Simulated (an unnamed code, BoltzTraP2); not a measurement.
## Strain and the band edges of NaCuI2 (invented, alpha-NaFeO2 type)

Wanted: volume and shear deformation potentials of NaCuI2 (invented, alpha-NaFeO2 type), with elastic constants from the same runs. The cell was relaxed beforehand at this level; its volume lies 3.3 % under that of the starting entry.

Program: the unnamed code. Level of theory: DFT PBE, scalar-relativistic, plane waves, PAW. Results are calculated unless marked as measured.

**1. The starting structure**

The structure is trigonal, space group R-3m (No. 166). The conventional cell has a = 4.284 Å, b = 4.284 Å, c = 21.644 Å, α = 90.00°, β = 90.00°, γ = 120.00°. Nearest to Na lie 6 I at 3.21 Å. Nearest to Cu lie 6 I at 2.92 Å. Nearest to I lie 3 Cu at 2.92 Å and 3 Na at 3.21 Å. Farther neighbours and most contacts between anions are not listed.

**2. Tighter thresholds**

The runs that follow take small differences, which need a base closer to rest than an ordinary relaxation gives.

input.yaml

```yaml
crystal:
  lattice:
    - [2.1420934159, 1.2367380421, 7.2145032033]
    - [-2.1420934159, 1.2367380421, 7.2145032033]
    - [0.0, -2.4734765887, 7.2145031168]
  atoms:
    - { symbol: Na, position: [1.0, 0.0, 0.0] }
    - { symbol: Cu, position: [0.5, 0.5, 0.5] }
    - { symbol: I, position: [0.2385389315, 0.2385389315, 0.2385389315] }
    - { symbol: I, position: [0.7614610685, 0.7614610685, 0.7614610685] }
kpoints:
  mp_grid: { grid: [9, 9, 9] }
hamiltonian:
  xc: pbe
scf:
  occupations: { method: fixed }
output:
  forces: true
  stress: true
  eigenvalues: true
relax:
  adjacent_minimum: "off"
  f_tol: 0.001
  max_steps: 60
  cell: { stress_tol: 0.01 }
```

Started as:

```
$ dft run input.yaml --threads 2 --pin off --max-ram 5120MiB --backend cpu --events-out ev --progress --plain --runs-dir out
```

Numbers of over 12 decimals in the logs are rounded to 6 here.

Output:

```text
[...]
cell:  # Å, volume = 114.6764 Å³
    - [2.142093, 1.236738, 7.214503]
    - [-2.142093, 1.236738, 7.214503]
    - [0.0, -2.473477, 7.214503]
  atoms:
    - { symbol: Na, position: [1.0, -5.551115123125783e-17, 0.0] }
    - { symbol: Cu, position: [0.500000, 0.500000, 0.500000] }
    - { symbol: I, position: [0.2385389315, 0.2385389315, 0.2385389315] }
    - { symbol: I, position: [0.7614610685, 0.7614610685, 0.761461] }
[key lines of the parts left out:]
SCF converged after 7 iterations
Free energy (F): -23139.603059 eV
Fermi energy:    6.827693 eV
P = ⅓ Tr σ = 0.0025 GPa (0.025 kbar)
```

It took 19 s on 2 threads of Intel Xeon Platinum 8488C (Sapphire Rapids), shared host; peak memory 0.65 GiB; 38 s of CPU time.

Little changed from the start: no atom moved by 0.005 Å and no cell edge by 0.1 %.

Numbers from this step:

```yaml
free_energy: -23139.6031 eV
pressure: 0.002520 GPa
energy_per_atom: -5784.9008 eV
volume_per_atom: 28.67 Å³
vbm_k: 0.4444, 0.4444, 0.4444
cbm_k: 0, 0, 0
gap_on_the_ground_state_mesh: 1.545 eV
direct_gap_on_the_ground_state_mesh: 1.593 eV
```

**3. Effective masses**

The curvature is taken from levels at small steps around each extremum, in 13 directions and at two step lengths.

input.yaml, the sections that differ from step 2:

```yaml
scf:
  occupations: { method: gaussian, width: 0.01 }
  n_extra_bands: 10
output:
  eigenvalues: true
  eigenstates:
    kpoints:
      - [0.0, -0.5, -0.5]
      - [0.002727398, -0.502727398, -0.5]
      - [0.001574664, -0.498425336, -0.503149328]
      - [0.009185791, -0.490814209, -0.490814209]
      - [0.003042017, -0.500815106, -0.502226911]
      - [0.000815106, -0.503042017, -0.497773089]
      - [0.008423897, -0.495433227, -0.493504665]
      - [-0.004566773, -0.508423897, -0.506495335]
      [... 204 more points cut here ...]
checkpoint:
  read: start.run
  write: ck
  compress: false
  write_wavefunctions: false
  write_every: 100000
# crystal, kpoints, hamiltonian: as in step 2
# relax: removed
```

Output:

```text
Warning: checkpoint.read: basis.xc_grid differs: saved 2, current 1 (points along each axis for each point of the dense box; where the key is left out runs that use forces, runs that use the stress, dielectric runs by a finite field, finite-displacement phonons, runs of phonons.displacement_patterns under a GGA or a meta-GGA, phonons by method: dfpt, dielectric runs by the response, runs on support functions, runs on [...]
[...]
--- Band table (eV; the first three rows and the last of 85) ---
  k-point 0: bands = [... 27 lower, 5.7826, 5.8885, 6.7796, 6.7796, 8.3726, 10.2574, 12.1674, 12.1674, ... 6 higher]
  k-point 1: bands = [... 27 lower, 5.8871, 5.9490, 6.5824, 6.7363, 8.9283, 10.6933, 11.3609, 12.4254, ... 6 higher]
  k-point 2: bands = [... 27 lower, 5.9504, 5.9866, 6.4048, 6.6730, 9.6826, 10.5128, 11.8844, 12.8220, ... 6 higher]
  k-point 84: bands = [... 27 lower, 5.8737, 6.0122, 6.5919, 6.7932, 9.9165, 10.7587, 11.7633, 12.0408, ... 6 higher]
[key lines of the parts left out:]
SCF converged after 3 iterations
Free energy (F): -23139.603086 eV
Fermi energy:    7.600201 eV
```

The job ended after 26 s (2 threads; peak memory 0.76 GiB; 51 s of CPU time).

This step gave:

* gap: 1.496 eV
* least direct gap at the extrema: 1.573 eV

Principal masses from central differences at 0.008 and 0.03 1/Å; none where several bands meet, where no mass tensor could be fitted or where the gap at the point is too small for a parabola. Band extrema:

```
      band  point    k1    k2    k3  valleys in the zone  degeneracy  E - E_VBM (eV)  direct gap there (eV)  m1 (m_e)  m2 (m_e)  m3 (m_e)  DOS mass of one valley (m_e)  conductivity mass (m_e)  non-parabolicity (1/eV)
conduction      F     0  -0.5  -0.5                    3           1           1.496                  1.573     0.319      0.38     0.596                         0.416                    0.403                        -
conduction      Γ     0     0     0                    1           1           1.543                  1.593     0.204     0.204     0.214                         0.207                    0.207                        -
   valence      T  -0.5  -0.5  -0.5                    1           2               0                  2.848         -         -         -                             -                        -                        -
   valence      F     0  -0.5  -0.5                    3           1         -0.0762                  1.573     0.584      3.08      17.2                          3.14                     1.43                        -
```

The refined gap is 1.496 eV, 48 meV under the value on the ground-state mesh, which misses an extremum. Spin–orbit coupling is left out, and with these heavy atoms it can move the edges and change the masses.

**4. Strained cell: uniform, +0.5 %**

Uniform scaling of the cell gives the volume potentials and the stiffness against it.

The cell differs from the one that the last finished run ended in (a 7.627 → 7.665 Å, b 7.627 → 7.665 Å, c 7.627 → 7.665 Å).

input.yaml

```yaml
crystal:
  lattice:
    - [2.152803883, 1.2429217323, 7.2505757193]
    - [-2.152803883, 1.2429217323, 7.2505757193]
    - [0.0, -2.4858439717, 7.2505756324]
  atoms:
    - { symbol: Na, position: [1.0, 0.0, 0.0] }
    - { symbol: Cu, position: [0.5, 0.5, 0.5] }
    - { symbol: I, position: [0.2385389315, 0.2385389315, 0.2385389315] }
    - { symbol: I, position: [0.7614610685, 0.7614610685, 0.7614610685] }
kpoints:
  mp_grid: { grid: [6, 6, 6] }
hamiltonian:
  xc: pbe
scf:
  occupations: { method: gaussian, width: 0.01 }
  n_extra_bands: 8
output:
  forces: true
  stress: true
  eigenvalues: true
  eigenstates:
    kpoints:
      - [0.0, 0.5, 0.5]
      - [0.5, 0.0, 0.5]
      - [0.5, 0.5, 0.0]
      - [0.0, 0.0, 0.0]
      - [0.5, 0.5, 0.5]
  write_potential: true
  volumetric_format: npy
relax:
  adjacent_minimum: "off"
  f_tol: 0.002
  max_steps: 30
```

Output:

```text
[...]
--- Relaxed structure (3 steps of the walk, 3 accepted, 0 SCFs on fresh bases) ---
  F+E_penalty+E_count = -23139.59987523 eV   max|allowed force component| = 1.088e-5 eV/Å
  atoms:
    - { symbol: Na, position: [1.0, -1.1102230246251565e-16, 0.0] }
    - { symbol: Cu, position: [0.500000, 0.500000, 0.500000] }
    - { symbol: I, position: [0.238318, 0.238318, 0.238318] }
    - { symbol: I, position: [0.761682, 0.761682, 0.761682] }
[key lines of the parts left out:]
SCF converged after 5 iterations
Free energy (F): -23139.599875 eV
Fermi energy:    7.399105 eV
P = ⅓ Tr σ = -0.3631 GPa (-3.631 kbar)
```

It took 13 s on 2 threads; peak memory 0.53 GiB; 25 s of CPU time.

No atom moved by 0.005 Å in the relaxation.

From the run's Fermi level; bands 1 to 31 are filled. Levels at the listed points:

```
 k1   k2   k3  band 29 (eV)  band 30 (eV)  band 31 (eV)  band 32 (eV)  band 33 (eV)  band 34 (eV)
  0  0.5  0.5        -1.649       -0.8682       -0.8211        0.7523         2.674         3.615
0.5    0  0.5        -1.649       -0.8682       -0.8211        0.7523         2.674         3.615
0.5  0.5    0        -1.649       -0.8682       -0.8211        0.7523         2.674         3.615
  0    0    0         -1.66       -0.7949       -0.7949        0.7484         2.682         4.587
0.5  0.5  0.5        -1.643       -0.7485       -0.7485         2.041         2.732         4.231
```

The pressure is -0.36 GPa.

**5. Strained cell: uniform, -0.5 %**

The same strain reversed: the difference of the two runs gives the linear term.

The cell differs from the one that the last finished run ended in (a 7.665 → 7.589 Å, b 7.665 → 7.589 Å, c 7.665 → 7.589 Å).

input.yaml: that of step 4 with these lines changed.

```diff
@@ -2,5 +2,5 @@
   lattice:
-    - [2.152803883, 1.2429217323, 7.2505757193]
-    - [-2.152803883, 1.2429217323, 7.2505757193]
-    - [0.0, -2.4858439717, 7.2505756324]
+    - [2.1313829488, 1.2305543519, 7.1784306873]
+    - [-2.1313829488, 1.2305543519, 7.1784306873]
+    - [0.0, -2.4611092058, 7.1784306012]
   atoms:
```

Output:

```text
[...]
Crystal: 4 atoms, lattice volume = 112.965 Å³
Basis set: ecut = 420 eV, 2207 PW (Γ), FFT grids on a1−a2, a2, −a2+a3, exchange–correlation on 60×108×60 points (8 copies of the dense FFT grid, shifted against one another)
Bands: 39, of which v1, the nominal top of the filled ones, is band 31 counted from 1 (30 counted from 0)
Symmetry: 12 space group operations
[...]
--- Relaxed structure (3 steps of the walk, 3 accepted, 0 SCFs on fresh bases) ---
  F+E_penalty+E_count = -23139.59954463 eV   max|allowed force component| = 1.154e-5 eV/Å
  atoms:
    - { symbol: Na, position: [1.0, -5.551115123125783e-17, 0.0] }
    - { symbol: Cu, position: [0.500000, 0.500000, 0.500000] }
    - { symbol: I, position: [0.238767, 0.238767, 0.238767] }
    - { symbol: I, position: [0.761233, 0.761233, 0.761233] }
[key lines of the parts left out:]
SCF converged after 6 iterations
Free energy (F): -23139.599545 eV
Fermi energy:    7.757884 eV
P = ⅓ Tr σ = 0.4155 GPa (4.155 kbar)
```

Wall time 14 s (2 threads); peak memory 0.53 GiB.

Hardly anything moved in the relaxation; the energy changed by under 0.2 meV an atom.

From the run's Fermi level; bands 1 to 31 are filled. Levels at the listed points:

```
 k1   k2   k3  band 29 (eV)  band 30 (eV)  band 31 (eV)  band 32 (eV)  band 33 (eV)  band 34 (eV)
  0  0.5  0.5        -1.701       -0.8664       -0.8258        0.7455         2.677         3.583
0.5    0  0.5        -1.701       -0.8664       -0.8258        0.7455         2.677         3.583
0.5  0.5    0        -1.701       -0.8664       -0.8258        0.7455         2.677         3.583
  0    0    0        -1.717       -0.7983       -0.7983         0.846         2.681         4.595
0.5  0.5  0.5        -1.696       -0.7454       -0.7454         2.162         2.778         4.355
```

The pressure is 0.42 GPa.

**6. Strained cell: along x, +0.5 %**

A stretch along x gives the potentials and stresses for that axis.

The cell differs from the one that the last finished run ended in (a 7.589 → 7.630 Å, b 7.589 → 7.630 Å, c 7.589 → 7.627 Å).

input.yaml: that of step 5 with these lines changed.

```diff
@@ -2,5 +2,5 @@
   lattice:
-    - [2.1313829488, 1.2305543519, 7.1784306873]
-    - [-2.1313829488, 1.2305543519, 7.1784306873]
-    - [0.0, -2.4611092058, 7.1784306012]
+    - [2.152803883, 1.2367380421, 7.2145032033]
+    - [-2.152803883, 1.2367380421, 7.2145032033]
+    - [0.0, -2.4734765887, 7.2145031168]
   atoms:
```

Output:

```text
[...]
Crystal: 4 atoms, lattice volume = 115.250 Å³
Basis set: ecut = 420 eV, 2257 PW (Γ), FFT grids on a1−a2, a2, −a2+a3, exchange–correlation on 60×108×60 points (8 copies of the dense FFT grid, shifted against one another)
Bands: 39, of which v1, the nominal top of the filled ones, is band 31 counted from 1 (30 counted from 0)
Symmetry: 4 space group operations
[...]
--- Relaxed structure (6 steps of the walk, 6 accepted, 0 SCFs on fresh bases) ---
  F+E_penalty+E_count = -23139.60174190 eV   max|allowed force component| = 6.519e-5 eV/Å
  atoms:
    - { symbol: Na, position: [1.0, 5.551115123125783e-17, -5.551115123125783e-17] }
    - { symbol: Cu, position: [0.500000, 0.500000, 0.500000] }
    - { symbol: I, position: [0.242258, 0.242258, 0.231007] }
    - { symbol: I, position: [0.757742, 0.757742, 0.768993] }
[key lines of the parts left out:]
SCF converged after 6 iterations
Free energy (F): -23139.601742 eV
Fermi energy:    7.529347 eV
P = ⅓ Tr σ = -0.1104 GPa (-1.104 kbar)
```

Run time: 53 s. Hardware: 2 threads; peak memory 0.61 GiB; 1.7 min of CPU time.

Step by step:

| step | energy less that of the first step (eV) | largest force component (eV/Å) |
| --- | --- | --- |
| 1 | 0.0000 | 0.0097 |
| 2 | -0.0001 | 0.0086 |
| 3 | -0.0002 | 0.0074 |
| 4 | -0.0003 | 0.0007 |
| 5 | -0.0003 | 0.0008 |
| 6 | -0.0003 | 0.0001 |

Forces are held to the 4 operations that the run works with; a distortion that breaks them can't arise in this run.

The atoms that moved most (Å):

| atom | dx | dy | dz | length |
| --- | --- | --- | --- | --- |
| I3 | 0.000 | 0.028 | -0.001 | 0.028 |
| I4 | 0.000 | -0.028 | 0.001 | 0.028 |

Final coordinates:

```
Na Cu I
1.0
     2.15280    1.23674    7.21450
    -2.15280    1.23674    7.21450
     0.00000   -2.47348    7.21450
Na Cu I
1 1 2
Direct
  0.00000 0.00000 0.00000
  0.50000 0.50000 0.50000
  0.24226 0.24226 0.23101
  0.75774 0.75774 0.76899
```

From the run's Fermi level; bands 1 to 31 are filled. Levels at the listed points:

```csv
k1,k2,k3,band 29 (eV),band 30 (eV),band 31 (eV),band 32 (eV),band 33 (eV),band 34 (eV)
0,0.5,0.5,-1.678,-0.8925,-0.8248,0.7388,2.667,3.592
0.5,0,0.5,-1.678,-0.8925,-0.8248,0.7388,2.667,3.592
0.5,0.5,0,-1.685,-0.8687,-0.8613,0.7429,2.662,3.597
0,0,0,-1.692,-0.8342,-0.7918,0.7675,2.659,4.518
0.5,0.5,0.5,-1.675,-0.7894,-0.7388,2.062,2.73,4.269
```

**7. Strained cell: along x, -0.5 %**

The opposite sign, so that central differences cancel the even orders.

The cell differs from the one that the last finished run ended in (γ 32.8 → 32.5°; other edges change by under 0.2 %).

input.yaml: that of step 6 with these lines changed.

```diff
@@ -2,4 +2,4 @@
   lattice:
-    - [2.152803883, 1.2367380421, 7.2145032033]
-    - [-2.152803883, 1.2367380421, 7.2145032033]
+    - [2.1313829488, 1.2367380421, 7.2145032033]
+    - [-2.1313829488, 1.2367380421, 7.2145032033]
     - [0.0, -2.4734765887, 7.2145031168]
```

Output:

```text
[...]
Crystal: 4 atoms, lattice volume = 114.103 Å³
Basis set: ecut = 420 eV, 2213 PW (Γ), FFT grids on a1−a2, a2, −a2+a3, exchange–correlation on 60×108×60 points (8 copies of the dense FFT grid, shifted against one another)
Bands: 39, of which v1, the nominal top of the filled ones, is band 31 counted from 1 (30 counted from 0)
Symmetry: 4 space group operations
[...]
--- Relaxed structure (4 steps of the walk, 4 accepted, 0 SCFs on fresh bases) ---
  F+E_penalty+E_count = -23139.60156070 eV   max|allowed force component| = 6.630e-4 eV/Å
  atoms:
    - { symbol: Na, position: [1.0, 5.551115123125783e-17, 5.551115123125783e-17] }
    - { symbol: Cu, position: [0.5, 0.5, 0.5] }
    - { symbol: I, position: [0.236142, 0.236142, 0.243503] }
    - { symbol: I, position: [0.763858, 0.763858, 0.756497] }
[key lines of the parts left out:]
SCF converged after 6 iterations
Free energy (F): -23139.601561 eV
Fermi energy:    7.648966 eV
P = ⅓ Tr σ = 0.1476 GPa (1.476 kbar)
```

Elapsed: 35 s, on 2 threads; peak memory 0.61 GiB; 67 s of CPU time.

Step by step:

```
step  energy less that of the first step (eV)  largest force component (eV/Å)
   1                                   0.0000                          0.0095
   2                                  -0.0001                          0.0083
   3                                  -0.0002                          0.0069
   4                                  -0.0002                          0.0007
```

The run keeps the 4 symmetry operations that it works with, so distortions that break them were not tested.

The atoms that moved most (Å):

```
atom     dx      dy      dz  length
  I4  0.000   0.018  -0.001   0.018
  I3  0.000  -0.018   0.001   0.018
```

The relaxed structure:

```
Na Cu I
1.0
     2.13138    1.23674    7.21450
    -2.13138    1.23674    7.21450
     0.00000   -2.47348    7.21450
Na Cu I
1 1 2
Direct
  0.00000 0.00000 0.00000
  0.50000 0.50000 0.50000
  0.23614 0.23614 0.24350
  0.76386 0.76386 0.75650
```

From the run's Fermi level; bands 1 to 31 are filled. Levels at the listed points:

```
 k1   k2   k3  band 29 (eV)  band 30 (eV)  band 31 (eV)  band 32 (eV)  band 33 (eV)  band 34 (eV)
  0  0.5  0.5        -1.694       -0.8742       -0.8404        0.7363         2.657         3.583
0.5    0  0.5        -1.694       -0.8742       -0.8404        0.7363         2.657         3.583
0.5  0.5    0         -1.69       -0.8893       -0.8161          0.74         2.668         3.581
  0    0    0        -1.709       -0.8216       -0.7893        0.8022         2.679         4.554
0.5  0.5  0.5        -1.689        -0.774       -0.7363         2.117         2.755         4.282
```

From the first step to the last the energy fell by 0.000 eV, and the largest move was 0.018 Å (I4 and 1 other atom alike).

**8. Strained cell: along z, +0.5 %**

A stretch along z gives the potentials and stresses for that axis.

The cell differs from the one that the last finished run ended in (a 7.624 → 7.661 Å, b 7.624 → 7.661 Å, c 7.627 → 7.661 Å).

input.yaml: that of step 7 with these lines changed.

```diff
@@ -2,5 +2,5 @@
   lattice:
-    - [2.1313829488, 1.2367380421, 7.2145032033]
-    - [-2.1313829488, 1.2367380421, 7.2145032033]
-    - [0.0, -2.4734765887, 7.2145031168]
+    - [2.1420934159, 1.2367380421, 7.2505757193]
+    - [-2.1420934159, 1.2367380421, 7.2505757193]
+    - [0.0, -2.4734765887, 7.2505756324]
   atoms:
```

Output:

```text
[...]
Crystal: 4 atoms, lattice volume = 115.250 Å³
Basis set: ecut = 420 eV, 2245 PW (Γ), FFT grids on a1−a2, a2, −a2+a3, exchange–correlation on 60×108×60 points (8 copies of the dense FFT grid, shifted against one another)
Bands: 39, of which v1, the nominal top of the filled ones, is band 31 counted from 1 (30 counted from 0)
Symmetry: 12 space group operations
[...]
--- Relaxed structure (3 steps of the walk, 3 accepted, 0 SCFs on fresh bases) ---
  F+E_penalty+E_count = -23139.60143256 eV   max|allowed force component| = 8.267e-7 eV/Å
  atoms:
    - { symbol: Na, position: [1.0, -5.551115123125783e-17, -5.551115123125783e-17] }
    - { symbol: Cu, position: [0.500000, 0.500000, 0.500000] }
    - { symbol: I, position: [0.238413, 0.238413, 0.238413] }
    - { symbol: I, position: [0.761587, 0.761587, 0.761587] }
[key lines of the parts left out:]
SCF converged after 5 iterations
Free energy (F): -23139.601433 eV
Fermi energy:    7.522903 eV
P = ⅓ Tr σ = -0.1139 GPa (-1.139 kbar)
```

Run time: 15 s. Hardware: 2 threads; peak memory 0.53 GiB.

From the run's Fermi level; bands 1 to 31 are filled. Levels at the listed points:

| k1 | k2 | k3 | band 29 (eV) | band 30 (eV) | band 31 (eV) | band 32 (eV) | band 33 (eV) | band 34 (eV) |
| --- | --- | --- | --- | --- | --- | --- | --- | --- |
| 0 | 0.5 | 0.5 | -1.666 | -0.8685 | -0.8233 | 0.7457 | 2.663 | 3.599 |
| 0.5 | 0 | 0.5 | -1.666 | -0.8685 | -0.8233 | 0.7457 | 2.663 | 3.599 |
| 0.5 | 0.5 | 0 | -1.666 | -0.8685 | -0.8233 | 0.7457 | 2.663 | 3.599 |
| 0 | 0 | 0 | -1.682 | -0.7934 | -0.7934 | 0.7767 | 2.695 | 4.609 |
| 0.5 | 0.5 | 0.5 | -1.663 | -0.7456 | -0.7456 | 2.09 | 2.751 | 4.237 |

(Part 1 of 2 ends here.)

[Launcher and loader lines and one remark on files are left out of these logs.]

[Logs are printed without paths, hosts, clocks, repeated set-up lines and the standing remarks that a program may print on its own settings, such as how far it seeks lower states.]

[Hosts, paths, dates, database ids (printed as entryN), source tags and the programs' standing remarks are cut or masked in the printed files.]
